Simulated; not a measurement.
# Br on Ru(0001): change of the work function

Aim: the work function of Ru(0001) at several coverages of Br (fcc site), and the dipole that each adsorbate carries.

Calculated with an electronic-structure code; plane-wave DFT, PBE, built-in PAW.

This is a report of a sequence of runs, with most program output left out.

### 1. Set-up

The cell holds 4 atoms: 4 Ru. Cell: a = 2.700 Å, b = 2.700 Å, c = 24.415 Å, α = 90.0°, β = 90.0°, γ = 60.0°. Vacuum lies along c.

As a file:

```cif
data_structure
_symmetry_space_group_name_H-M 'P 1'
_symmetry_Int_Tables_number 1
_cell_length_a 2.7000
_cell_length_b 2.7000
_cell_length_c 24.4152
_cell_angle_alpha 90.000
_cell_angle_beta 90.000
_cell_angle_gamma 60.000
_cell_volume 154.14
loop_
_atom_site_label
_atom_site_type_symbol
_atom_site_fract_x
_atom_site_fract_y
_atom_site_fract_z
_atom_site_occupancy
Ru1 Ru 0.66667 0.66667 0.36862 1
Ru2 Ru 0.00000 0.00000 0.45621 1
Ru3 Ru 0.66667 0.66667 0.54379 1
Ru4 Ru 0.00000 0.00000 0.63138 1
```

### 2. The clean slab

The bare slab comes first, as the zero from which every change is counted. The two lowest layers are held at bulk places and the upper ones relax. The dipole correction removes the false field that a one-sided slab makes across the periodic vacuum, so each face gets a flat vacuum level of its own.

Input file input.yaml:

```yaml
crystal:
  lattice:
    - [2.7, 0.0, 0.0]
    - [1.35, 2.3382685902, 0.0]
    - [0.0, 0.0, 24.4152]
  atoms:
    - { symbol: Ru, position: [0.6666666667, 0.6666666667, 0.3686228251] }
    - { symbol: Ru, position: [0.0, 0.0, 0.4562076084] }
    - { symbol: Ru, position: [0.6666666667, 0.6666666667, 0.5437923916] }
    - { symbol: Ru, position: [0.0, 0.0, 0.6313771749] }
kpoints:
  mp_grid: { grid: [12, 12, 1] }
hamiltonian:
  xc: pbe
scf:
  occupations: { method: fermi_dirac, width: 0.1 }
  convergence: { dr2_threshold: 1.0e-08 }
efield:
  axis: 3
  dipole_correction: true
  ramp_position: 0.97
  ramp_width: 0.06
relax:
  f_tol: 0.02
  max_steps: 60
  constraints: [{ sites: [0, 1] }]
output:
  write_potential: true
  write_density: true
  volumetric_format: npy
```

Started as:

```console
$ dft run input.yaml --threads 4 --pin off --max-ram 16384MiB --backend cpu --events-out ev --progress --plain --runs-dir out
```

Wall time 9 s (4 threads of Arm Neoverse V1, shared host); peak memory 0.46 GiB; 35 s of CPU time.

The steps of the relaxation:

| step | energy less that of the first step (eV) | largest force component (eV/Å) |
| --- | --- | --- |
| 1 | 0.0000 | 0.5365 |
| 2 | -0.0100 | 0.2640 |
| 3 | -0.0132 | 0.0173 |

Forces are held to the 6 operations that the run works with; a distortion that breaks them can't arise in this run.

The atoms that moved most (Å):

| atom | dx | dy | dz | length |
| --- | --- | --- | --- | --- |
| Ru4 | 0.000 | 0.000 | -0.034 | 0.034 |
| Ru3 | 0.000 | 0.000 | 0.019 | 0.019 |

Final coordinates:

```xyz
4
Lattice="2.7000 0.0000 0.0000 1.3500 2.3383 0.0000 0.0000 0.0000 24.4152" Properties=species:S:1:pos:R:3
Ru    2.7000    1.5588    9.0000
Ru    0.0000    0.0000   11.1384
Ru    2.7000    1.5588   13.2962
Ru    0.0000    0.0000   15.3813
```

Numbers from this step:

- energy at zero smearing: -23512.6524 eV
- work function, upper face: 5.046 eV
- work function, lower face: 5.075 eV
- dipole along the normal: 0.001038 e·Å
- step between the vacuum levels: -0.02975 eV

Running mean over 2.138 Å of the planar mean; the ramp of the sawtooth is left out. The electron's electrostatic potential energy less the Fermi level by z:

z (Å), electron's electrostatic potential energy less the Fermi level (eV) and a bar from the least value:
```
      3.0        5.1 ##############################
      3.5        5.1 ##############################
      4.0        5.1 ##############################
      4.5        5.1 ##############################
      5.0        5.1 ##############################
      5.5        5.0 ##############################
      6.0        5.0 ##############################
      6.5        4.8 ##############################
      7.0        3.9 ############################
      7.5        0.7 ########################
      8.0       -6.3 #############
      8.5      -12.3 #####
      9.0      -14.2 ##
      9.5      -14.5 #
     10.0      -14.6 #
     10.5      -14.7 #
     11.0      -14.8 #
     11.5      -14.8 #
     12.0      -14.6 #
     12.5      -14.7 #
     13.0      -14.9 #
     13.5      -15.0 #
     14.0      -15.4 
     14.5      -15.4 
     15.0      -14.8 #
     15.5      -14.1 ##
     16.0      -11.4 ######
     16.5       -4.5 ################
     17.0        1.8 #########################
     17.5        4.2 #############################
     18.0        4.8 ##############################
     18.5        5.0 ##############################
     19.0        5.0 ##############################
     19.5        5.0 ##############################
     20.0        5.0 ##############################
     20.5        5.0 ##############################
     21.0        5.0 ##############################
```

The relaxation took 3 steps and lowered the energy by 0.013 eV; the largest force on the free atoms ends at 0.017 eV/Å.

The work function of the upper face is 5.05 eV.

### 3. The covered slab, k-mesh 4×4×1, coverage 0.111 ML

System of this step: Br/Ru(0001). The cell holds 37 atoms: 36 Ru and 1 Br. Cell: a = 8.100 Å, b = 8.100 Å, c = 26.634 Å, α = 90.0°, β = 90.0°, γ = 60.0°. Vacuum lies along c.

The clean slab as it ended is repeated in the plane and the adsorbate is set on one face; the cell's size fixes the coverage, and the k-mesh shrinks with it to keep the sampling density about even. Adsorbate and upper layers relax, since the dipole depends on the height.

Input file input.yaml:

```yaml
crystal:
  lattice:
    - [8.1, 0.0, 0.0]
    - [4.05, 7.0148057706, 0.0]
    - [0.0, 0.0, 26.6344171137]
  atoms:
    - { symbol: Ru, position: [0.2222222222, 0.2222222222, 0.3379086526] }
    - { symbol: Ru, position: [0.0, 0.0, 0.4181957485] }
    - { symbol: Ru, position: [0.2222222222, 0.2222222222, 0.4992108029] }
    - { symbol: Ru, position: [0.0, 0.0, 0.5774974233] }
    - { symbol: Ru, position: [0.2222222222, 0.5555555556, 0.3379086526] }
    - { symbol: Ru, position: [0.0, 0.3333333333, 0.4181957485] }
    - { symbol: Ru, position: [0.2222222222, 0.5555555556, 0.4992108029] }
    - { symbol: Ru, position: [0.0, 0.3333333333, 0.5774974233] }
[... 25 atom lines left out ...]
    - { symbol: Ru, position: [0.6666666667, 0.6666666667, 0.4181957485] }
    - { symbol: Ru, position: [0.8888888889, 0.8888888889, 0.4992108029] }
    - { symbol: Ru, position: [0.6666666667, 0.6666666667, 0.5774974233] }
    - { symbol: Br, position: [0.1111111111, 0.1111111111, 0.6620913474] }
kpoints:
  mp_grid: { grid: [4, 4, 1] }
hamiltonian:
  xc: pbe
scf:
  occupations: { method: fermi_dirac, width: 0.1 }
  convergence: { dr2_threshold: 1.0e-08 }
efield:
  axis: 3
  dipole_correction: true
  ramp_position: 0.97
  ramp_width: 0.06
relax:
  f_tol: 0.02
  max_steps: 60
  constraints:
    - { sites: [0, 1, 4, 5, 8, 9, 12, 13, 16, 17, 20, 21, 24, 25, 28, 29, 32, 33] }
output:
  write_potential: true
  write_density: true
  volumetric_format: npy
```

Run time: 7.5 min. Hardware: 4 threads; peak memory 8.8 GiB; 22 min of CPU time.

This run has no spin polarisation although its electron count is odd.

The steps of the relaxation:

| step | energy less that of the first step (eV) | largest force component (eV/Å) |
| --- | --- | --- |
| 1 | 0.0000 | 0.9449 |
| 2 | -0.1095 | 0.1434 |
| 3 | -0.1170 | 0.0226 |
| 4 | -0.1173 | 0.0064 |

The run keeps the 6 symmetry operations that it works with, so distortions that break them were not tested.

The atoms that moved most (Å):

| atom | dx | dy | dz | length |
| --- | --- | --- | --- | --- |
| Br37 | 0.000 | 0.000 | -0.162 | 0.162 |
| Ru24 | 0.000 | -0.030 | -0.009 | 0.031 |
| Ru32 | -0.026 | 0.015 | -0.009 | 0.031 |
| Ru20 | 0.026 | 0.015 | -0.009 | 0.031 |
| Ru4 | -0.014 | -0.008 | 0.015 | 0.022 |
| Ru16 | 0.014 | -0.008 | 0.015 | 0.022 |
| Ru8 | 0.000 | 0.016 | 0.015 | 0.022 |
| Ru12 | 0.002 | -0.001 | -0.009 | 0.010 |

The relaxed structure:

```xyz
37
Lattice="8.1000 0.0000 0.0000 4.0500 7.0148 0.0000 0.0000 0.0000 26.6344" Properties=species:S:1:pos:R:3
Ru    2.7000    1.5588    9.0000
Ru    0.0000    0.0000   11.1384
Ru    2.7013    1.5596   13.2917
Ru   -0.0141   -0.0082   15.3960
Ru    4.0500    3.8971    9.0000
Ru    1.3500    2.3383   11.1384
Ru    4.0480    3.8983   13.2934
Ru    1.3500    2.3546   15.3960
Ru    5.4000    6.2354    9.0000
Ru    2.7000    4.6765   11.1384
Ru    5.4000    6.2339   13.2917
Ru    2.7023    4.6752   15.3719
Ru    5.4000    1.5588    9.0000
Ru    2.7000    0.0000   11.1384
Ru    5.4000    1.5565   13.2934
Ru    2.7141   -0.0082   15.3960
Ru    6.7500    3.8971    9.0000
Ru    4.0500    2.3383   11.1384
Ru    6.7520    3.8983   13.2934
Ru    4.0759    2.3532   15.3727
Ru    8.1000    6.2354    9.0000
Ru    5.4000    4.6765   11.1384
Ru    8.1035    6.2334   13.2995
Ru    5.4000    4.6466   15.3727
Ru    8.1000    1.5588    9.0000
Ru    5.4000    0.0000   11.1384
Ru    8.0987    1.5596   13.2917
Ru    5.4000    0.0027   15.3719
Ru    9.4500    3.8971    9.0000
Ru    6.7500    2.3383   11.1384
Ru    9.4500    3.9011   13.2995
Ru    6.7241    2.3532   15.3727
Ru   10.8000    6.2354    9.0000
Ru    8.1000    4.6765   11.1384
Ru   10.7965    6.2334   13.2995
Ru    8.0977    4.6752   15.3719
Br    1.3500    0.7794   17.4724
```

Numbers from this step:

```
energy at zero smearing        : -214399.1658 eV
work function, upper face      : 4.754 eV
work function, lower face      : 5.065 eV
dipole along the normal        : 0.09765 e·Å
step between the vacuum levels : -0.3110 eV
```

Running mean over 2.138 Å of the planar mean; the ramp of the sawtooth is left out. The electron's electrostatic potential energy less the Fermi level by z:

z (Å), electron's electrostatic potential energy less the Fermi level (eV) and a bar from the least value:
```
      3.5        5.1 ##############################
      4.0        5.1 ##############################
      4.5        5.1 ##############################
      5.0        5.1 ##############################
      5.5        5.0 ##############################
      6.0        5.0 ##############################
      6.5        4.7 ##############################
      7.0        3.9 ############################
      7.5        0.7 ########################
      8.0       -6.3 #############
      8.5      -12.3 #####
      9.0      -14.2 ##
      9.5      -14.5 #
     10.0      -14.7 #
     10.5      -14.8 #
     11.0      -14.8 #
     11.5      -14.8 #
     12.0      -14.7 #
     12.5      -14.7 #
     13.0      -14.9 #
     13.5      -15.0 #
     14.0      -15.4 
     14.5      -15.4 
     15.0      -14.9 #
     15.5      -14.3 ##
     16.0      -11.8 #####
     16.5       -5.6 ##############
     17.0        0.2 #######################
     17.5        2.3 ##########################
     18.0        3.0 ###########################
     18.5        3.8 ############################
     19.0        4.4 #############################
     19.5        4.7 #############################
     20.0        4.7 ##############################
     20.5        4.8 ##############################
     21.0        4.8 ##############################
     21.5        4.8 ##############################
     22.0        4.8 ##############################
     22.5        4.8 ##############################
     23.0        4.8 ##############################
     23.5        4.8 ##############################
```

The relaxation took 4 steps and lowered the energy by 0.12 eV; the largest force on the free atoms ends at 0.0064 eV/Å.

The covered face has 4.75 eV, -0.29 eV against the clean one; the bare back face has moved by -0.01 eV, a measure of how thin the slab is.

### 4. The covered slab, k-mesh 6×6×1, coverage 0.25 ML

System of this step: Br/Ru(0001). The cell holds 17 atoms: 16 Ru and 1 Br. Cell: a = 5.400 Å, b = 5.400 Å, c = 26.634 Å, α = 90.0°, β = 90.0°, γ = 60.0°. Vacuum lies along c.

Another coverage, to see how the dipoles act on each other as their distance changes.

Input file input.yaml:

```yaml
crystal:
  lattice:
    - [5.4, 0.0, 0.0]
    - [2.7, 4.6765371804, 0.0]
    - [0.0, 0.0, 26.6344171137]
  atoms:
    - { symbol: Ru, position: [0.3333333333, 0.3333333333, 0.3379086526] }
    - { symbol: Ru, position: [0.0, 0.0, 0.4181957485] }
    - { symbol: Ru, position: [0.3333333333, 0.3333333333, 0.4992108029] }
    - { symbol: Ru, position: [0.0, 0.0, 0.5774974233] }
    - { symbol: Ru, position: [0.3333333333, 0.8333333333, 0.3379086526] }
    - { symbol: Ru, position: [0.0, 0.5, 0.4181957485] }
    - { symbol: Ru, position: [0.3333333333, 0.8333333333, 0.4992108029] }
    - { symbol: Ru, position: [0.0, 0.5, 0.5774974233] }
    - { symbol: Ru, position: [0.8333333333, 0.3333333333, 0.3379086526] }
    - { symbol: Ru, position: [0.5, 0.0, 0.4181957485] }
    - { symbol: Ru, position: [0.8333333333, 0.3333333333, 0.4992108029] }
    - { symbol: Ru, position: [0.5, 0.0, 0.5774974233] }
    - { symbol: Ru, position: [0.8333333333, 0.8333333333, 0.3379086526] }
    - { symbol: Ru, position: [0.5, 0.5, 0.4181957485] }
    - { symbol: Ru, position: [0.8333333333, 0.8333333333, 0.4992108029] }
    - { symbol: Ru, position: [0.5, 0.5, 0.5774974233] }
    - { symbol: Br, position: [0.1666666667, 0.1666666667, 0.6620913474] }
kpoints:
  mp_grid: { grid: [6, 6, 1] }
hamiltonian:
  xc: pbe
scf:
  occupations: { method: fermi_dirac, width: 0.1 }
  convergence: { dr2_threshold: 1.0e-08 }
efield:
  axis: 3
  dipole_correction: true
  ramp_position: 0.97
  ramp_width: 0.06
relax:
  f_tol: 0.02
  max_steps: 60
  constraints: [{ sites: [0, 1, 4, 5, 8, 9, 12, 13] }]
output:
  dos: { projected: true, e_range: [-8, 4] }
  write_potential: true
  write_density: true
  volumetric_format: npy
  elf: true
```

The job ended after 91 s (4 threads; peak memory 2.6 GiB; 6 min of CPU time).

Step by step:

| step | energy less that of the first step (eV) | largest force component (eV/Å) |
| --- | --- | --- |
| 1 | 0.0000 | 0.8869 |
| 2 | -0.0719 | 0.2732 |
| 3 | -0.0782 | 0.0388 |
| 4 | -0.0784 | 0.0089 |

Forces are held to the 6 operations that the run works with; a distortion that breaks them can't arise in this run.

The atoms that moved most (Å):

| atom | dx | dy | dz | length |
| --- | --- | --- | --- | --- |
| Br17 | 0.000 | 0.000 | -0.146 | 0.146 |
| Ru16 | 0.000 | 0.000 | -0.018 | 0.018 |
| Ru15 | 0.000 | 0.000 | 0.016 | 0.016 |
| Ru3 | 0.006 | 0.003 | 0.000 | 0.006 |
| Ru7 | 0.000 | -0.006 | 0.000 | 0.006 |
| Ru11 | -0.006 | 0.003 | 0.000 | 0.006 |
| Ru8 | 0.000 | -0.006 | -0.001 | 0.006 |
| Ru4 | 0.005 | 0.003 | -0.001 | 0.006 |

Final coordinates:

```xyz
17
Lattice="5.4000 0.0000 0.0000 2.7000 4.6765 0.0000 0.0000 0.0000 26.6344" Properties=species:S:1:pos:R:3
Ru    2.7000    1.5588    9.0000
Ru    0.0000    0.0000   11.1384
Ru    2.7056    1.5621   13.2960
Ru    0.0051    0.0030   15.3801
Ru    4.0500    3.8971    9.0000
Ru    1.3500    2.3383   11.1384
Ru    4.0500    3.8906   13.2960
Ru    1.3500    2.3324   15.3801
Ru    5.4000    1.5588    9.0000
Ru    2.7000    0.0000   11.1384
Ru    5.3944    1.5621   13.2960
Ru    2.6949    0.0030   15.3801
Ru    6.7500    3.8971    9.0000
Ru    4.0500    2.3383   11.1384
Ru    6.7500    3.8971   13.3119
Ru    4.0500    2.3383   15.3637
Br    1.3500    0.7794   17.4888
```

Numbers from this step:

* energy at zero smearing: -96835.8513 eV
* work function, upper face: 4.494 eV
* work function, lower face: 5.011 eV
* dipole along the normal: 0.07208 e·Å
* step between the vacuum levels: -0.5165 eV

The density of states has structure finer than the step of the table below, so its rows give means over 0.5 eV, whole bins alone (the curve runs from -8 to 1.98 eV). Peaks (eV: height): -5.41: 46.2, -3.43: 50.6, -3.01: 45.1, -1.89: 53.5, -1.59: 59.7, -0.66: 46.7, 0.99: 48.9.

Density of states against energy, zero at the Fermi level; means over each step:

| energy (eV) | density of states (states/eV a cell) |
| --- | --- |
| -7.5 | 0.450 |
| -7.0 | 0.950 |
| -6.5 | 1.85 |
| -6.0 | 12.6 |
| -5.5 | 22.2 |
| -5.0 | 22.3 |
| -4.5 | 21.9 |
| -4.0 | 21.7 |
| -3.5 | 20.4 |
| -3.0 | 20.8 |
| -2.5 | 23.9 |
| -2.0 | 31.3 |
| -1.5 | 27.3 |
| -1.0 | 14.4 |
| -0.5 | 18.9 |
| 0.0 | 18.6 |
| 0.5 | 18.1 |
| 1.0 | 28.5 |
| 1.5 | 23.0 |

Projected DOS per atom over height of the atomic layer and energy from the Fermi level. Layers: Ru4 Ru4 Ru4 Ru4 Br from below.

Values in states/eV, 22 rows by 5 columns, each cell a mean:
```
0.87 0.87 0.87 0.89 0.27
1.19 1.83 1.87 1.30 0.25
1.91 1.49 1.67 1.85 0.41
1.20 1.07 0.88 1.04 0.24
1.50 0.90 0.84 1.35 0.21
1.61 0.86 0.78 1.29 0.16
1.15 0.74 0.60 0.96 0.23
1.87 1.36 1.19 1.68 0.42
2.38 1.47 1.35 1.86 0.35
1.67 1.38 1.52 1.94 0.40
1.62 1.56 1.77 1.54 0.40
0.88 1.06 1.07 0.87 0.37
1.05 1.10 1.10 0.87 1.13
1.27 1.44 1.39 1.20 1.81
1.31 1.45 1.06 1.25 1.62
0.89 1.45 1.39 1.18 1.88
0.54 1.72 1.95 0.93 0.89
0.20 0.97 1.31 0.70 1.43
0.04 0.15 0.16 0.15 0.35
0.02 0.08 0.10 0.04 0.04
0.01 0.07 0.08 0.02 0.02
0.00 0.00 0.00 0.00 0.00
```
Columns: height of the atomic layer (Å) from 9 to 17.5; rows upwards: energy from the Fermi level (eV) from -7.96 to 1.95.

Electrostatic potential energy in the ca plane at fractional y = 0.000, with atoms of Ru within 0.2 Å of it. With pseudopotentials it is smooth inside the atoms' cores, unlike the true potential.

Ten even steps from '0' (-84 eV) to '9' (10 eV), each cell a mean:
```
99999720027999999610048999999999999999999999
98899864468998899864579999999999999999999999
87689998899986689988899999999999999999999999
86679999999986689999999999999999999999999999
87789986689987789976789999999999999999999999
99999841148999999731258999999999999999999999
99999710027999999610038999999999999999999999
99999720037999999610048999999999999999999999
98899864468998899864479998999999999999999999
87689998899987789988899987799999999999999999
86679999999976689999999976799999999999999999
87789987789987789976789988899999999999999999
99999841148999999731258999999999999999999999
99999710017999999600038999999999999999999999
```
Columns run along c (16.0 Å, from fractional 0.32 to 0.92 of the cell; values clipped at the 3rd and 97th percentile), rows up along a (5.4 Å). Atoms in or near the plane, at fractional coordinates: Ru at (0.42, 0.00), Ru at (0.58, 0.00), Ru at (0.42, 0.50), Ru at (0.58, 0.50).

Valence density in the ca plane at fractional y = 0.000, with atoms of Ru within 0.2 Å of it. It is the smooth field of the valence electrons, not physical close to the nuclei.

Ten steps, logarithmic in the rise over the least value, from '0' (0.00 × 1e0 e/Å³) to '9' (9.72 × 1e0 e/Å³), each cell a mean:
```
23333589985333333689973110000000000000000000
34433367763334433467752100000000000000000000
45543334433345543334432100000000000000000000
46653333333346643333321100000000000000000000
35543346643345543356542100000000000000000000
33333478874333333579863100000000000000000000
23333589985333333699984211100000000000000000
23333589985333333689974222210000000000000000
34433467764334433467753334321000000000000000
45543334433345543334433344432000000000000000
46653333333346643333333345432000000000000000
35543345543345543356543344431000000000000000
33333478874333333589863233221000000000000000
23333589985333333699984211110000000000000000
```
Columns run along c (16.0 Å, from fractional 0.32 to 0.92 of the cell), rows up along a (5.4 Å). Atoms in or near the plane, at fractional coordinates: Ru at (0.42, 0.00), Ru at (0.58, 0.00), Ru at (0.42, 0.50), Ru at (0.58, 0.50).

ELF in the ca plane at fractional y = 0.000, with atoms of Ru within 0.2 Å of it. It is the smooth field of the valence electrons, not physical close to the nuclei.

Ten even steps from '0' (0.00) to '9' (0.88), each cell a mean:
```
33333366663333333476662112221000000000000000
23223246642322223356642110000000000000000000
34432323323224432323332210000000000000000000
35532333333234532333333210000000000000000000
33323234432323323334432110000000000000000000
33223367753332233367752111110000000000000000
43333374473233332464572124442100000000000000
33333366663333233475662367875310000000000000
23223246642322223356632589987420000000000000
34432323323224422323323799998531000000000000
35532333333234532333323799998631000000000000
33323334433323323334422699997521000000000000
33223367763332233467752479986410000000000000
43333474474233332463562246654210000000000000
```
Columns run along c (16.0 Å, from fractional 0.32 to 0.92 of the cell), rows up along a (5.4 Å). Atoms in or near the plane, at fractional coordinates: Ru at (0.42, 0.00), Ru at (0.58, 0.00), Ru at (0.42, 0.50), Ru at (0.58, 0.50).

The relaxation took 4 steps and lowered the energy by 0.078 eV; the largest force on the free atoms ends at 0.0089 eV/Å.

By hand: a sheet of dipoles makes a step −p/(ε₀A) in the electron's potential. With e/ε₀ = 180.95 V·Å, p = 0.07208 e·Å and A = 25.25 Å², that is −180.95 × (0.07208) / 25.25 = -0.516 eV, and the two vacuum levels of the run differ by -0.516 eV.

The covered face has 4.49 eV, -0.55 eV against the clean one; the bare back face has moved by -0.06 eV, a measure of how thin the slab is.

(Part 1 of 2 ends here.)

[Logs are printed without paths, hosts, clocks, repeated set-up lines and the standing remarks that a program may print on its own settings, such as how far it seeks lower states.]

[Hosts, paths, dates, database ids (printed as entryN), source tags and the programs' standing remarks are cut or masked in the printed files.]

[Maps of the electrostatic potential energy from the program leave out the sawtooth potential of an applied field or a dipole correction, so their vacuum need not be flat; planar profiles and work functions include it.]
